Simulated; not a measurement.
# Random alloy of the wurtzite AlN-BN line, x = 0.1389 (72 atoms): relaxation and levels of theory

Which bonds does the relaxation leave, and how do the Kohn-Sham gap, forces and pressure change with k-mesh and functional?

Calculated with an electronic-structure code: Kohn-Sham DFT, PBE, PAW (set soft_2), plane waves; cutoff 420 eV, k-mesh 2×2×2, fermi-dirac smearing of 0.025 eV.

**The cell**

The cell holds 72 atoms: 31 Al, 36 N and 5 B. Cell: a = 9.152 Å, b = 9.152 Å, c = 9.820 Å, α = 90.0°, β = 90.0°, γ = 120.0°. It derives from AlN (wurtzite AlN-BN) and BN, repeated 3×3×2. Wurtzite AlN-BN: 72 atoms, 5 of 36 Al sites given to B at random, cell and internal coordinates interpolated linearly between the end members (Vegard's rule); not relaxed, displaced by a Gaussian of 0.02 Å. Lattice constants are starting values near those of PBE.

Cell and atoms were relaxed with PBE. The walk converged after 6 steps by the program's count, with a largest force component of 0.00770 eV/Å; it began at an r.m.s. force component of 1.1 eV/Å. The edges went from 9.152, 9.152, 9.820 to 9.170, 9.170, 9.814 Å, and the volume from 9.894 to 9.931 Å³ an atom (+0.4 %).

The input of the reference single point:

```yaml
crystal:
  lattice:
    - [9.17027, 0.00297, 0.00375]
    - [-4.58257, 7.94308, 0.01226]
    - [0.00402, 0.01751, 9.81445]
  atoms:
    - { symbol: Al, position: [0.99997, 0.9968, 0.00556] }
    - { symbol: "N", position: [0.1152, 0.2237, 0.05582] }
    - { symbol: Al, position: [0.11531, 0.21943, 0.24912] }
    - { symbol: "N", position: [0.0145, 0.98763, 0.30083] }
    [... 66 atom lines left out ...]
    - { symbol: Al, position: [0.77061, 0.88141, 0.74562] }
    - { symbol: "N", position: [0.6411, 0.65455, 0.80429] }
kpoints:
  mp_grid: { grid: [2, 2, 2] }
hamiltonian:
  xc: pbe
scf:
  occupations: { method: fermi_dirac, width: 0.025 }
output:
  forces: true
  stress: true
  populations: true
  dos:
    method: { smearing: { sigma: 0.08 } }
    de: 0.05
    projected: { site_lists: { Al: [Al], B: [B], "N": ["N"] } }
  eigenvalues: true
  write_density: true
  write_potential: true
  volumetric_format: npy
```

**Bonds after relaxation**

Bonds by pair of elements; cutoffs follow the first minimum of g(r), held within bounds set by covalent radii, and pairs that aren't listed don't count as bonded:

| pair A-B | cutoff (Å) | bonds | mean length (Å) | spread (Å) | shortest (Å) | B about A | A about B |
| --- | --- | --- | --- | --- | --- | --- | --- |
| N-Al | 2.33 | 124 | 1.90 | 0.029 | 1.84 | 3.44 | 4 |
| N-B | 1.89 | 20 | 1.67 | 0.044 | 1.60 | 0.556 | 4 |

How many atoms have how many bonded neighbours:

| element | mean | 4 |
| --- | --- | --- |
| Al | 4 | 31 |
| B | 4 | 5 |
| N | 4 | 36 |

**Levels of theory**

Single points at the relaxed geometry:

| functional | k-mesh | Kohn-Sham gap (eV) | pressure (GPa) | r.m.s. force component (eV/Å) | SCF cycles | time |
| --- | --- | --- | --- | --- | --- | --- |
| PBE | 2×2×2 | 4.013 | 0.01 | 0.001 | 8 | 54 s |
| PBE | 3×3×3 | 4.014 | 0.01 | 0.002 | 8 | 2.8 min |
| PBE | 1×1×1 | 3.982 | 0.08 | 0.054 | 8 | 6.2 s |
| HSE06 | 1×1×1 | 5.333 | -5.55 | 0.067 | 15 | 79 s |
| r2SCAN | 2×2×2 | 4.605 | -4.65 | 0.070 | 8 | 97 s |
| PBEsol | 2×2×2 | 3.942 | -3.63 | 0.017 | 8 | 54 s |

The gap is that between the highest filled and lowest empty Kohn-Sham level on the run's k-points. Cutoffs: 420 eV for PBE, HSE06 and PBEsol; 500 eV for r2SCAN. Times come from shared hosts and are rough.

**Findings**

The Kohn-Sham gap is 4.01 eV with PBE on the 2×2×2 mesh and 4.01 eV on 3×3×3. On the 1×1×1 mesh HSE06 changes the gap by +1.35 eV against PBE. Carrying that shift over to the 3×3×3 mesh gives 4.01 + 1.35 = 5.36 eV, an estimate that takes the shift to be alike at all k-points. On the reference's mesh the gap changes with r2SCAN by +0.59 eV and PBEsol by -0.07 eV. Against the reference the pressure changes with r2SCAN by -4.7 GPa and PBEsol by -3.6 GPa; a negative change means a smaller volume than PBE would take. The denser mesh moves the energy by -0.4 meV/atom and the pressure by +0.00 GPa.

Limits: All single points share the geometry relaxed with PBE. One random arrangement of the atoms on their sites. In some runs the program notes that the exchange threshold is loose for the stress and the SCF threshold is loose for the stress.

Measured cost of this study's runs, whether or not they are used above (Al31B5N36, 72 atoms), all on 4 threads of Arm Neoverse V1, shared host:

| run | level | k-mesh | cutoff | wall time |
| --- | --- | --- | --- | --- |
| SCF | PBE | 2×2×2 | 420 eV | 24 s |
| cell relaxation | PBE | 2×2×2 | 420 eV | 3.5 min |
| SCF and DOS | PBE | 2×2×2 | 420 eV | 54 s |
| SCF and DOS | PBE | 3×3×3 | 420 eV | 2.8 min |
| SCF and DOS | PBE | 1×1×1 | 420 eV | 6.2 s |
| SCF and DOS | HSE06 | 1×1×1 | 420 eV | 79 s |
| SCF and DOS | r2SCAN | 2×2×2 | 500 eV | 97 s |
| SCF and DOS | PBEsol | 2×2×2 | 420 eV | 54 s |

[Logs are printed without paths, hosts, clocks, repeated set-up lines and the standing remarks that a program may print on its own settings, such as how far it seeks lower states.]

[Hosts, paths, dates, database ids (printed as entryN), source tags and the programs' standing remarks are cut or masked in the printed files.]
